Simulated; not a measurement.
# Graphene on SnSe2: bands of a van der Waals stack, part 4 of 4

Wanted: the spectral function of graphene on SnSe2 in each sheet's zone. Spin–orbit coupling is left out of the bands unless a step names it.

DFT, PBE, plane-wave PAW, default files, scalar-relativistic.

So far, work function, upper face (eV): step 2 (relaxing the atoms) 4.30; step 3 (effective bands) 4.37.

## 4. Unfolding onto the lower sheet

The supercell folds the bands of 3 small cells together. Projecting each state on the small cell's wave vectors undoes that and gives the initial-state part of what angle-resolved photoemission maps, without matrix elements.

The input, input.yaml:

```yaml
crystal:
  lattice:
    - [6.5494054238, 0.0, 0.0]
    - [-3.2747027119, 5.6719514767, 0.0]
    - [0.0, 0.0, 20.4057280065]
  atoms:
    - { symbol: C, position: [0.1904470877, 0.2380770839, 0.6605524301] }
    - { symbol: C, position: [0.3333333333, 0.6666666667, 0.6605685442] }
    - { symbol: C, position: [0.4761443932, 0.0951886428, 0.6600596065] }
    - { symbol: C, position: [0.6190442497, 0.5238556068, 0.6600596065] }
    - { symbol: C, position: [0.7619229161, 0.9523700038, 0.6605524301] }
    - { symbol: C, position: [0.9048113572, 0.3809557503, 0.6600596065] }
    - { symbol: C, position: [0.0476299962, 0.8095529123, 0.6605524301] }
    - { symbol: C, position: [0.2380646021, 0.0475998151, 0.6604047074] }
    - { symbol: C, position: [0.380947652, 0.476221759, 0.6604904399] }
    - { symbol: C, position: [0.523778241, 0.904725893, 0.6604904399] }
    - { symbol: C, position: [0.6666666667, 0.3333333333, 0.6597189579] }
    - { symbol: C, position: [0.809535213, 0.7619353979, 0.6604047074] }
    - { symbol: C, position: [0.9524001849, 0.190464787, 0.6604047074] }
    - { symbol: C, position: [0.095274107, 0.619052348, 0.6604904399] }
    - { symbol: Se, position: [0.3337588899, 0.3329892227, 0.4916741555] }
    - { symbol: Se, position: [0.6670107773, 0.0007696672, 0.4916741555] }
    - { symbol: Se, position: [-0.0007696672, 0.6662411101, 0.4916741555] }
    - { symbol: Sn, position: [0.0, 0.0, 0.4127122207] }
    - { symbol: Sn, position: [0.3333333333, 0.6666666667, 0.4128149611] }
    - { symbol: Sn, position: [0.6666666667, 0.3333333333, 0.4124235507] }
    - { symbol: Se, position: [0.3328521907, 0.9994579419, 0.3336271719] }
    - { symbol: Se, position: [0.6666057512, 0.6671478093, 0.3336271719] }
    - { symbol: Se, position: [1.0005420581, 0.3333942488, 0.3336271719] }
kpoints:
  mp_grid: { grid: [6, 6, 1] }
scf:
  occupations: { method: fermi_dirac, width: 0.05 }
  n_extra_bands: 20
hamiltonian:
  xc: pbe
  pseudopotentials: { kind: paw }
output:
  forces: true
  write_potential: true
  volumetric_format: []
  eigenstates:
    kpoints:
      - [0.0, 0.0, 0.0]
      - [-0.0625, 0.0, 0.0]
      - [-0.125, 0.0, 0.0]
      - [-0.1875, 0.0, 0.0]
      - [-0.25, 0.0, 0.0]
      - [-0.3125, 0.0, 0.0]
      # [... 29 more points ...]
      - [0.0, -0.125, 0.0]
      - [0.0, -0.0625, 0.0]
    e_range: [-6.0, 4.0]
    unfold:
      supercell_matrix: [[2, 1, 0], [-1, 1, 0], [0, 0, 1]]
      layers: { axis: 3, edges: [0.000586, 0.576077, 0.993608] }
efield:
  axis: 3
  dipole_correction: true
```

On the command line:

```console
$ dft run input.yaml --threads 4 --pin off --max-ram 14336MiB --backend cpu --events-out ev --progress --plain --runs-dir out
```

Numbers of over 12 decimals in the logs are rounded to 6 here.

The program printed:

```text
[...]
Crystal: 23 atoms, lattice volume = 758.030 Å³
Basis set: ecut = 420 eV, 14685 PW (Γ), exchange–correlation on 90×90×288 points (8 copies of the dense FFT grid, shifted against one another)
Bands: 117, of which v1, the nominal top of the filled ones, is band 97 counted from 1 (96 counted from 0)
Symmetry: 3 space group operations
[...]
k-points: 8 of 36 (time reversal used)
[...]
SCF iter   1: F=—  HF=-54403.156193 eV  |F-HF|=—  |Δ(HF+E_count)|=         —  Δρ=2.29e-3  dr2=1.10e-1  ethr=1.77e-3  p=0.155 e·Å  D=3.69e-2 V/Å  ΔV_dip=-0.75 eV  dr2_dipole=3.47e-3  V_vac-E_F(+/−)=4.37/5.13 eV  ⟨swp⟩=7.1  Hψ=3841  notcnv=0  defer=30
[...]
SCF iter   9: F=-54403.145706 eV  HF=-54403.145705 eV  |F-HF|=1.99e-8  |Δ(HF+E_count)|=   4.46e-8  Δρ=4.06e-7  dr2=7.25e-10  ethr=7.58e-12  p=0.163 e·Å  D=3.89e-2 V/Å  ΔV_dip=-0.79 eV  dr2_dipole=8.90e-12  V_vac-E_F(+/−)=4.37/5.16 eV  ⟨swp⟩=10.4  Hψ=5962  notcnv=0
SCF 1 converged in 9 iterations: F = -54403.145706 eV  dr2 = 7.25e-10
[...]
SCF converged after 9 iterations
[...]
Free energy (F): -54403.145706 eV
[...]
Internal energy: -54403.134560 eV  (E = F + TS)
E sigma→0 (E₀):  -54403.140133 eV
Entropy (-TS):   -0.011145 eV (-0.485 meV/atom)
Fermi energy:    1.285326 eV
Dipole field:    D = 0.038907 V/Å  (p = 0.162988 e·Å, saw-weighted, corrected)
Work function:   Φ+ = 4.3693 eV   Φ− = 5.1632 eV
[...]
--- Forces (eV/Å), atoms counted from 1 ---
  atom   1  C      0.00283349     0.00487208     0.02744947
  atom   2  C      0.00000000    -0.00000000     0.04580984
  atom   3  C      0.00646011     0.00231370     0.04695759
  atom   4  C     -0.00122633    -0.00675147     0.04695759
  atom   5  C     -0.00563609     0.00001783     0.02744947
  atom   6  C     -0.00523378     0.00443777     0.04695759
  atom   7  C      0.00280260    -0.00488991     0.02744947
  atom   8  C     -0.00219656     0.00203190     0.04089169
  atom   9  C      0.00343612    -0.00470300     0.02830157
  atom  10  C      0.00235486     0.00532727     0.02830157
  atom  11  C      0.00000000     0.00000000     0.06155823
  atom  12  C      0.00285795     0.00088633     0.04089169
  atom  13  C     -0.00066139    -0.00291823     0.04089169
  atom  14  C     -0.00579098    -0.00062427     0.02830157
  atom  15  Se    -0.00070721     0.00245278     0.00310636
  atom  16  Se    -0.00177057    -0.00183885     0.00310636
  atom  17  Se     0.00247778    -0.00061393     0.00310636
  atom  18  Sn     0.00000000    -0.00000000    -0.09061836
  atom  19  Sn     0.00000000     0.00000000    -0.08987636
  atom  20  Sn    -0.00000000     0.00000000    -0.09735217
  atom  21  Se     0.00520233     0.00134670    -0.08989111
  atom  22  Se    -0.00143489    -0.00517870    -0.08989111
  atom  23  Se    -0.00376744     0.00383200    -0.08989111
  max |Σ_I F_I| component: 3.21e-5 eV/Å
--- Band table (eV; the first three rows and the last of 8) ---
  k-point 0: bands = [... 93 lower, 0.1198, 0.1198, 0.5105, 0.5105, 2.2526, 2.2743, 2.2752, 3.7618, ... 16 higher]
  k-point 1: bands = [... 93 lower, -0.2674, -0.1591, 0.2605, 0.4577, 2.2251, 2.3441, 2.7116, 3.8625, ... 16 higher]
  k-point 2: bands = [... 93 lower, -0.1574, -0.0042, 0.0296, 0.0921, 1.7554, 2.5346, 2.7749, 2.9780, ... 16 higher]
  k-point 7: bands = [... 93 lower, 0.2987, 0.2989, 0.3051, 1.3726, 1.3730, 1.8279, 1.8375, 1.8382, ... 16 higher]
```

The job ended after 2.9 min (4 threads of Arm Neoverse V1, shared host; peak memory 3.4 GiB).

A(k,E), total over k along the path and E. Zero: Fermi level.

Ten even steps from '_' (0.02 eV⁻¹) to '@' (4.64 eV⁻¹), each cell a mean:
```
____..__________::::::..--::..::______::::________....______
______..__....::--::__________::::______..::..__::..________
________..::==++====::______..--++::________::--..__________
......--==++--::....::--..::--..::==..______......__________
----::..______________..--::______..==..__..________::------
____________________________________..----..____..--..______
______________________________________::::--------..________
________________________________________........____________
____________________::==++==------::........________________
________........--**##**%%##==..::----========--::__________
..::--======**%%##--::**++##**==......::::----==****==::::..
##++::....==++--::::**--..::==##%%++==--------====++******##
....--==**++======####======++**##**==..__..______..--......
____..==++==--..--++..______..--::====**--..________..::____
==--++==--::__..++::..________..::..====**++++==--....::====
--####++..__..++--______________::....::++++====****++====--
@@==++--::--++--________..________::____..::..__..++**++==@@
****::==++++--____________________..::____..::..::::==%%@@**
%%##**==++==..______________________..--::--++%%**####****%%
--==++--::..__________________________==**--==****--::====--
____::::__::________________________::....==++==**++==..____
______--++::::____________________....__..====--..--..______
```
Columns: k along the path (Å⁻¹) from 0 to 2.62; rows upwards: E (eV) from -5.7 to 2.58.

A(k,E), top over k along the path and E. Zero: Fermi level.

Ten even steps from '0' (0.01 eV⁻¹) to '9' (4.05 eV⁻¹), each cell a mean:
```
001000002220001200023000021000
000100022200000220001310210000
000011221100000021000023200000
000001110000000001000012100000
000000000000000000100100000000
000000000000000000100000000000
000000000000000000011000000000
000000000000000000001000000000
000000000000000000000100000000
000000000000000000000000000000
000000221000000000000001110000
000002100000000000000001111000
000022110000000011200000002000
000342111000000000121000000200
435410000000000000012000000244
387200000000000000001100002453
932310000000110000000210023139
220121000000000000000121222463
021111100000000000002469677410
012011010000000000033246631000
001202000000000000210121320000
000352300000000001101432021000
```
Columns: k along the path (Å⁻¹) from 0 to 2.62; rows upwards: E (eV) from -5.7 to 2.58.

A(k,E), bottom over k along the path and E. Zero: Fermi level.

Ten even steps from '0' (0.01 eV⁻¹) to '9' (4.00 eV⁻¹), each cell a mean:
```
000000000001430000000000000000
000000000000000000000000000000
000001234420001331000000000000
112344311033123123100000000011
443100000002430001310000003444
000000000000000000033000132000
000000000000000000002443410000
000000000000000000000011000000
000000000124654432110000000000
000011113788985223444444200000
134444577337687411123333564321
863113532264125885433333346678
113443344784446675310000001111
000113312500000324442100000000
000132015200000121434555310000
001310153000000021034445763000
113113540000000003000000034421
442344400000000001300000002444
865343000000000000230000001358
344310000000000000014100001343
001000000000000000001333343100
000000000000000000000011100000
```
Columns: k along the path (Å⁻¹) from 0 to 2.62; rows upwards: E (eV) from -5.7 to 2.58.

Peaks of A(k,E) at the labelled points: for each region the eleven nearest the zero at most, each over 6 % of that point's highest, and the highest may be left out; weight and spread sum the levels within three half widths or 0.3 eV, so near peaks share levels. Peaks of the spectral function, the first 40 of 47 rows:

```
point  weight on  E (eV)  A (1/eV)  weight near the peak  rms spread of levels (eV)
    K      total   -4.54     6.589                 1.994                      0.014
    K      total   -4.18     3.997                 0.995                      0.004
    K      total   -3.68     8.875                 2.762                      0.015
    K      total   -2.98     3.433                 0.998                          0
    K      total    -1.7      6.18                 1.993                      0.018
    K      total    0.98     3.171                 0.999                      0.003
    K        top   -3.68     7.946                  2.53                      0.015
    K        top   -2.98     3.333                 0.998                          0
    K     bottom   -4.54      6.18                 1.906                      0.014
    K     bottom   -4.18     3.437                 0.931                      0.004
    K     bottom    -3.7     0.932                 0.232                      0.016
    K     bottom    -1.7     5.975                 1.941                      0.018
    K     bottom    0.98     3.135                  0.99                      0.003
    Γ      total   -3.68      1.52                 0.477                      0.015
    Γ      total   -2.08     3.304                 0.998                          0
    Γ      total   -1.16       6.8                 1.999                          0
    Γ      total   -0.78     6.787                 1.999                          0
    Γ      total    0.96     3.225                 1.001                      0.004
    Γ      total    2.48     3.249                 0.999                          0
    Γ        top   -3.68     1.483                 0.475                      0.015
    Γ     bottom   -2.08     3.217                 0.974                          0
    Γ     bottom   -1.16     6.788                 1.998                          0
    Γ     bottom   -0.78     6.777                 1.998                          0
    Γ     bottom    0.96     3.118                 0.969                      0.004
    Γ     bottom    2.48       3.2                 0.992                          0
    M      total   -5.64     2.064                 0.521                          0
    M      total   -5.32     3.521                 0.995                          0
    M      total   -4.56     8.665                 3.235                       0.05
    M      total   -3.18     3.745                 1.994                      0.118
    M      total   -2.96     3.732                 1.994                      0.118
    M      total    -1.6      3.86                 1.461                      0.061
    M      total    -1.1     3.415                  1.08                      0.056
    M      total       0     3.232                 0.999                          0
    M      total    1.54     2.611                 1.207                      0.129
    M      total     1.8      1.17                 0.959                      0.115
    M        top   -5.64     1.775                 0.521                          0
    M        top   -4.56     8.288                 3.119                      0.049
    M        top   -1.52     1.361                 0.557                      0.108
    M        top    1.54     2.535                 1.191                      0.129
    M        top     1.8      1.13                 0.946                      0.116
```

From the Fermi level. The planar mean, electrostatic potential by z:

z (Å), planar mean, electrostatic potential (eV) and a bar from the least value:
```
      0.0        4.8 ##############################
      0.5        5.0 ##############################
      1.0        5.2 ##############################
      1.5        5.2 ##############################
      2.0        5.2 ##############################
      2.5        5.2 ##############################
      3.0        5.2 ##############################
      3.5        5.2 ##############################
      4.0        5.2 ##############################
      4.5        5.1 ##############################
      5.0        5.0 ##############################
      5.5        4.3 #############################
      6.0        1.1 ##########################
      6.5       -2.2 #######################
      7.0       -3.3 ######################
      7.5       -4.6 #####################
      8.0       -3.6 ######################
      8.5       -1.8 ########################
      9.0       -4.4 #####################
      9.5       -4.2 #####################
     10.0       -3.0 ######################
     10.5       -1.7 ########################
     11.0        2.5 ############################
     11.5        4.2 #############################
     12.0        4.0 #############################
     12.5        1.8 ###########################
     13.0      -10.9 ###############
     13.5      -27.5 
     14.0       -8.5 #################
     14.5        2.1 ###########################
     15.0        4.0 #############################
     15.5        4.3 #############################
     16.0        4.4 #############################
     16.5        4.4 #############################
     17.0        4.4 #############################
     17.5        4.4 #############################
     18.0        4.4 #############################
     18.5        4.4 #############################
     19.0        4.4 #############################
     19.5        4.4 #############################
     20.0        4.6 ##############################
```

Regions along c: top from 11.8 to 20.3 Å, bottom from 0.0 to 11.8 Å.

States with weight above 0.08 nearest the zero at K of the zone, within the window kept, -6.0 to 2.6 eV (levels that the program groups as degenerate share a row):

```csv
E (eV),"weight, total","weight, top","weight, bottom"
-4.18,0.50,0.03,0.47
-3.70,0.92,0.81,0.11
-3.69,0.92,0.88,0.04
-3.67,0.46,0.42,0.04
-3.67,0.46,0.42,0.04
-2.98,1.00,1.00,0.00
-1.73,1.00,0.01,0.99
-1.69,0.99,0.04,0.95
0.99,0.48,0.00,0.48
0.99,0.50,0.00,0.49
```

States with weight above 0.08 nearest the zero at Γ of the zone, within the window kept, -6.0 to 2.6 eV (levels that the program groups as degenerate share a row):

| E (eV) | weight, total | weight, top | weight, bottom |
| --- | --- | --- | --- |
| -3.70 | 0.15 | 0.15 | 0.00 |
| -3.69 | 0.17 | 0.17 | 0.00 |
| -2.08 | 1.00 | 0.02 | 0.97 |
| -1.17 | 2.00 | 0.00 | 2.00 |
| -0.78 | 2.00 | 0.00 | 2.00 |
| 0.97 | 0.96 | 0.03 | 0.93 |
| 2.48 | 1.00 | 0.01 | 0.99 |

States with weight above 0.08 nearest the zero at M of the zone, within the window kept, -6.0 to 2.6 eV (levels that the program groups as degenerate share a row):

```
E (eV)  weight, total  weight, top  weight, bottom
 -2.94           1.00         0.00            1.00
 -1.62           0.86         0.06            0.80
 -1.52           0.24         0.22            0.02
 -1.50           0.33         0.17            0.17
 -1.10           0.97         0.01            0.96
  0.01           1.00         0.01            0.99
  1.43           0.18         0.18            0.00
  1.54           0.44         0.43            0.01
  1.59           0.28         0.28            0.01
  1.82           0.24         0.24            0.00
```

The largest force component on a free atom is 0.097 eV/Å. The relaxation held a dispersion term that this run leaves out, so the two needn't agree; the term doesn't enter the levels. The work function differs by 0.07 eV from that of the relaxation's coarser mesh, a measure of the mesh error.

## 5. Outcome

```yaml
least_gap_of_the_main_run_on_its_meshes_and_path: under 0.05 eV or none
work_function_upper_face: 4.37 eV
strongest_listed_peak_within_13_ev_of_the_zero_at_1486p7_ev: 12.6 eV binding, mostly Se 4s
strongest_listed_peak_within_13_ev_of_the_zero_at_21p2_ev: 6.3 eV binding, mostly C 2p
```

**Reading.** Graphene on SnSe2 has no clear gap on its mesh. At 21.2 eV the valence spectrum has its highest listed peaks within 10.8 eV at 3.5 eV (C 2p), 4.5 eV (C 2p), 5.4 eV (C 2p), 6.3 eV (C 2p) and 8.9 eV (C 2p). At 1486.7 eV the valence spectrum has its highest listed peaks within 23.4 eV at 1.6 eV (Se 4p), 3.1 eV (Se 4p), 7.6 eV (mixed, Sn 5s leading), 12.6 eV (Se 4s) and 21.9 eV (Sn 4d). The shell named is the one with most of the intensity, cross sections included, not always the one with most states there. In the main run, from 1486.7 eV towards hard X-rays the Se 4s share grows by 15 points, as its cross section falls more slowly with photon energy than those of the shells it gains on. With unfolded onto the lower sheet's zone, the work function stays within 0.02 eV. Semilocal functionals put filled localised shells such as Sn 4d too near the top of the filled states. Spin–orbit coupling is left out, which matters for the heavy atoms here. Each sheet is strained by 0.79 % to share the cell, which shifts its band edges from those of the free sheet. Unfolded onto one sheet's zone, the other sheet's bands appear as copies of varying weight, since they don't share its period.

[Logs are printed without paths, hosts, clocks, repeated set-up lines and the standing remarks that a program may print on its own settings, such as how far it seeks lower states.]

[Hosts, paths, dates, database ids (printed as entryN), source tags and the programs' standing remarks are cut or masked in the printed files.]

[Maps of the electrostatic potential energy from the program leave out the sawtooth potential of an applied field or a dipole correction, so their vacuum need not be flat; work functions include it.]
